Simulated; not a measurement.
# Li2O (111) on ZrC(111): work function and capacitance, part 2 of 2

Wanted: Δφ, ε and EOT of Li2O (111) on ZrC(111).

Plane-wave DFT, PBEsol, built-in PAW (the session's first sound run).

So far, work function, upper face (eV): step 2 (the bare metal) 4.50; step 3 (10 atoms, units 1) 2.94; step 6 (13 atoms, units 2) 2.06.

### 9. Film on the metal, relaxed, 16 atoms, units 3

System of this step: 3 units of Li2O (111) on ZrC(111). The cell holds 16 atoms: 4 Zr, 3 C, 6 Li and 3 O. Cell: a = 3.267 Å, b = 3.267 Å, c = 35.467 Å, α = 90.0°, β = 90.0°, γ = 120.0°. Regions: metal, 7 atoms (4 Zr and 3 C); film, 9 atoms (6 Li and 3 O). Vacuum lies along c.

File input.yaml:

```yaml
crystal:
  lattice:
    - [3.26683333, 0.0, 0.0]
    - [-1.63341666, 2.82916065, 0.0]
    - [0.0, 0.0, 35.4668112194]
  atoms:
    - { symbol: Zr, position: [0.66666667, 0.33333333, 0.2537583642] }
    - { symbol: C, position: [0.0, 0.0, 0.2925421141] }
    - { symbol: Zr, position: [0.33333333, 0.66666667, 0.331325864] }
    - { symbol: C, position: [0.66666667, 0.33333333, 0.3701096139] }
    - { symbol: Zr, position: [0.0, 0.0, 0.4088933637] }
    - { symbol: C, position: [0.33333333, 0.66666667, 0.4476771136] }
    - { symbol: Zr, position: [0.66666667, 0.33333333, 0.4864608635] }
    - { symbol: Li, position: [3.3e-09, 0.9999999967, 0.5582237289] }
    - { symbol: O, position: [0.6666666633, 0.3333333367, 0.5770255196] }
    - { symbol: Li, position: [0.3333333333, 0.6666666667, 0.5958273103] }
    - { symbol: Li, position: [0.6666666633, 0.3333333367, 0.6334308916] }
    - { symbol: O, position: [0.3333333333, 0.6666666667, 0.6522326823] }
    - { symbol: Li, position: [3.3e-09, 0.9999999967, 0.671034473] }
    - { symbol: Li, position: [0.3333333333, 0.6666666667, 0.7086380544] }
    - { symbol: O, position: [3.3e-09, 0.9999999967, 0.7274398451] }
    - { symbol: Li, position: [0.6666666633, 0.3333333367, 0.7462416358] }
kpoints:
  mp_grid: { grid: [12, 12, 1] }
hamiltonian:
  xc: pbesol
scf:
  occupations: { method: fermi_dirac, width: 0.1 }
  convergence: { dr2_threshold: 1.0e-09 }
efield:
  axis: 3
  dipole_correction: true
  ramp_position: 0.97
  ramp_width: 0.06
relax:
  f_tol: 0.01
  max_steps: 90
  constraints: [{ sites: [0, 1, 2] }]
output:
  write_potential: true
  write_density: true
  volumetric_format: npy
```

Launch:

```bash
$ dft run input.yaml --threads 4 --pin off --max-ram 6144MiB --backend cpu --events-out ev --progress --plain --runs-dir out
```

It took 3.6 min on 4 threads of Arm Neoverse V1, shared host; peak memory 0.99 GiB.

The steps of the relaxation:

| step | energy less that of the first step (eV) | largest force component (eV/Å) |
| --- | --- | --- |
| 1 | 0.0000 | 1.4994 |
| 2 | -0.1859 | 0.9734 |
| 3 | -0.2353 | 0.4682 |
| 4 | -0.2848 | 0.2891 |
| 5 | -0.3315 | 0.2106 |
| 6 | -0.3671 | 0.1361 |
| 7 | -0.3798 | 0.1236 |
| 8 | -0.3810 | 0.0969 |
| 9 | -0.3819 | 0.0462 |
| 10 | -0.3821 | 0.0164 |
| 11 | -0.3822 | 0.0071 |

The run keeps the 6 symmetry operations that it works with, so distortions that break them were not tested.

The atoms that moved most (Å):

| atom | dx | dy | dz | length |
| --- | --- | --- | --- | --- |
| Li16 | 0.000 | 0.000 | -0.942 | 0.942 |
| O15 | 0.000 | 0.000 | -0.935 | 0.935 |
| O12 | 0.000 | 0.000 | -0.913 | 0.913 |
| Li14 | 0.000 | 0.000 | -0.905 | 0.905 |
| Li13 | 0.000 | 0.000 | -0.892 | 0.892 |
| Li10 | 0.000 | 0.000 | -0.872 | 0.872 |
| O9 | 0.000 | 0.000 | -0.867 | 0.867 |
| Li11 | 0.000 | 0.000 | -0.864 | 0.864 |

Running mean over 2.751 and then 2.667 Å of the planar mean; the ramp of the sawtooth is left out. Electron's electrostatic potential energy less the Fermi level against z:

z (Å), electron's electrostatic potential energy less the Fermi level (eV) and a bar from the least value:
```
        4        4.4 ##############################
        5        4.3 ##############################
        6        3.5 ############################
        7        0.5 ######################
        8       -4.0 #############
        9       -8.0 ####
       10       -9.5 #
       11       -9.8 #
       12      -10.0 
       13      -10.1 
       14      -10.1 
       15      -10.1 
       16      -10.0 
       17       -9.2 ##
       18       -7.4 ######
       19       -5.9 #########
       20       -5.3 ##########
       21       -5.2 ##########
       22       -5.0 ###########
       23       -4.9 ###########
       24       -4.7 ###########
       25       -4.0 #############
       26       -2.2 ################
       27       -0.2 #####################
       28        1.1 #######################
       29        1.5 ########################
       30        1.7 ########################
       31        1.7 ########################
       32        1.7 #########################
```

The relaxation took 11 steps and lowered the energy by 0.38 eV; the largest force on the free atoms ends at 0.0071 eV/Å.

By hand: a sheet of dipoles makes a step −p/(ε₀A) in the electron's potential. With e/ε₀ = 180.95 V·Å, p = 0.1361 e·Å and A = 9.24 Å², that is −180.95 × (0.1361) / 9.24 = -2.665 eV, and the two vacuum levels of the run differ by -2.665 eV.

The work function is now 1.72 eV, -2.77 eV from the bare metal.

### 10. Atoms held, 16 atoms, units 3, field 0.1 V/Å

File input.yaml:

```yaml
crystal:
  lattice:
    - [3.2668333279, -2.9e-09, 0.0]
    - [-1.6334166614, 2.8291606533, 0.0]
    - [0.0, 0.0, 35.4668112194]
  atoms:
    - { symbol: Zr, position: [0.6666666667, 0.3333333333, 0.2537583642] }
    - { symbol: C, position: [0.0, 0.0, 0.2925421141] }
    - { symbol: Zr, position: [0.3333333333, 0.6666666667, 0.331325864] }
    - { symbol: C, position: [0.6666666667, 0.3333333333, 0.3695798823] }
    - { symbol: Zr, position: [0.0, 0.0, 0.4056229306] }
    - { symbol: C, position: [0.3333333333, 0.6666666667, 0.4477467495] }
    - { symbol: Zr, position: [0.6666666667, 0.3333333333, 0.4802935571] }
    - { symbol: Li, position: [0.0, 1.0, 0.5393514165] }
    - { symbol: O, position: [0.6666666667, 0.3333333333, 0.5525768677] }
    - { symbol: Li, position: [0.3333333333, 0.6666666667, 0.5712358039] }
    - { symbol: Li, position: [0.6666666667, 0.3333333333, 0.6090679138] }
    - { symbol: O, position: [0.3333333333, 0.6666666667, 0.6264934826] }
    - { symbol: Li, position: [0.0, 1.0, 0.6458905095] }
    - { symbol: Li, position: [0.3333333333, 0.6666666667, 0.683113439] }
    - { symbol: O, position: [0.0, 1.0, 0.7010808314] }
    - { symbol: Li, position: [0.6666666667, 0.3333333333, 0.7196830721] }
kpoints:
  mp_grid: { grid: [12, 12, 1] }
hamiltonian:
  xc: pbesol
scf:
  occupations: { method: fermi_dirac, width: 0.1 }
  convergence: { dr2_threshold: 1.0e-10 }
efield:
  axis: 3
  dipole_correction: true
  ramp_position: 0.97
  ramp_width: 0.06
  amplitude: 0.1
output:
  write_potential: true
  write_density: true
  volumetric_format: npy
```

Run time: 48 s. Hardware: 4 threads; peak memory 1 GiB; 3.2 min of CPU time.

The dipole is 0.254 e·Å.

### 11. Single point, 16 atoms, units 3, field -0.1 V/Å

Changes to input.yaml since step 10:

```diff
@@ -34,3 +34,3 @@
   ramp_width: 0.06
-  amplitude: 0.1
+  amplitude: -0.1
 output:
```

Run time: 48 s. Hardware: 4 threads; peak memory 1 GiB.

The dipole is 0.0162 e·Å.

### 12. Work function against thickness

This step: plane-wave DFT, PBEsol, built-in PAW; work function against the film's thickness.

The runs are now put side by side.

Table of work function, upper face by units of the film:

| units of the film | work function, upper face (eV) |
| --- | --- |
| 0.00 | 4.50 |
| 1.00 | 2.94 |
| 2.00 | 2.06 |
| 3.00 | 1.72 |

The dipole along the normal by units of the film:

| units of the film | dipole along the normal (e·Å) |
| --- | --- |
| 0.00 | -0.00468 |
| 1.00 | 0.0738 |
| 2.00 | 0.119 |
| 3.00 | 0.136 |

### 13. The same run with other settings: hamiltonian.hubbard

This step: plane-wave DFT, PBEsol, built-in PAW, but for the change named below.

System of this step: 1 unit of Li2O (111) on ZrC(111). The cell holds 10 atoms: 4 Zr, 3 C, 2 Li and 1 O. Cell: a = 3.267 Å, b = 3.267 Å, c = 30.132 Å, α = 90.0°, β = 90.0°, γ = 120.0°. Regions: metal, 7 atoms (4 Zr and 3 C); film, 3 atoms (2 Li and 1 O). Vacuum lies along c.

A run with a changed input: it repeats the earlier run at 0.1 V/Å, 1 unit with hamiltonian.hubbard to sites: [species: Zr, l: d, u_eff: 4.0], double_counting: amf.

File input.yaml:

```yaml
crystal:
  lattice:
    - [3.2668333279, -2.9e-09, 0.0]
    - [-1.6334166614, 2.8291606533, 0.0]
    - [0.0, 0.0, 30.1320947321]
  atoms:
    - { symbol: Zr, position: [0.6666666667, 0.3333333333, 0.2986848435] }
    - { symbol: C, position: [0.0, 0.0, 0.3443350364] }
    - { symbol: Zr, position: [0.3333333333, 0.6666666667, 0.3899852292] }
    - { symbol: C, position: [0.6666666667, 0.3333333333, 0.4350269282] }
    - { symbol: Zr, position: [0.0, 0.0, 0.4774491281] }
    - { symbol: C, position: [0.3333333333, 0.6666666667, 0.5271182247] }
    - { symbol: Zr, position: [0.6666666667, 0.3333333333, 0.5653338873] }
    - { symbol: Li, position: [0.0, 1.0, 0.6338529586] }
    - { symbol: O, position: [0.6666666667, 0.3333333333, 0.6458226907] }
    - { symbol: Li, position: [0.3333333333, 0.6666666667, 0.6735654766] }
kpoints:
  mp_grid: { grid: [12, 12, 1] }
hamiltonian:
  xc: pbesol
  hubbard: { sites: [{ species: Zr, l: d, u_eff: 4.0 }], double_counting: amf }
scf:
  occupations: { method: fermi_dirac, width: 0.1 }
  convergence: { dr2_threshold: 1.0e-10 }
efield:
  axis: 3
  dipole_correction: true
  ramp_position: 0.97
  ramp_width: 0.06
  amplitude: 0.1
output:
  write_potential: true
  write_density: true
  volumetric_format: npy
```

Wall time 32 s (4 threads); peak memory 0.84 GiB.

This step gave:

```yaml
energy_at_zero_smearing: -18228.2803 eV
dipole_along_the_normal: 0.1533 e·Å
```

| quantity | this run | earlier run | difference |
| --- | --- | --- | --- |
| dipole along the normal (e·Å) | 0.1533 | 0.1584 | -0.0051 |

It moves by -0.00512 e·Å.

### 14. Summary of results

```json
{
  "work function of the strained metal": "4.50 eV",
  "work function with 1 unit": "2.94 eV",
  "work function with 2 units": "2.06 eV",
  "work function with 3 units": "1.72 eV"
}
```

What this shows: The thickest film changes the work function by -2.77 eV, to 1.72 eV; no ε of the film was obtained. The change has not levelled off over these thicknesses. A fall is what compression of the metal's electron tail, or electrons passing from film to metal, would give. In some field runs the program warns of electrons in the vacuum, so the response of those films is left out. Film thickness counts from the metal's top layer to the film's top atom, and the fit includes the thinnest film, which has no interior. There is no dispersion term, so a weakly bound film may sit too far out, which weakens the change of the work function. The metal is strained by -1.7 % against its tabulated lattice to fit the film, and one registry was run. In 1 run of the series (-0.1 V/Å) the program warns that electrons reach the sawtooth's ramp, which makes dipole and work function less sure.

[Logs are printed without paths, hosts, clocks, repeated set-up lines and the standing remarks that a program may print on its own settings, such as how far it seeks lower states.]

[Hosts, paths, dates, database ids (printed as entryN), source tags and the programs' standing remarks are cut or masked in the printed files.]

[Maps of the electrostatic potential energy from the program leave out the sawtooth potential of an applied field or a dipole correction, so their vacuum need not be flat; planar profiles and work functions include it.]
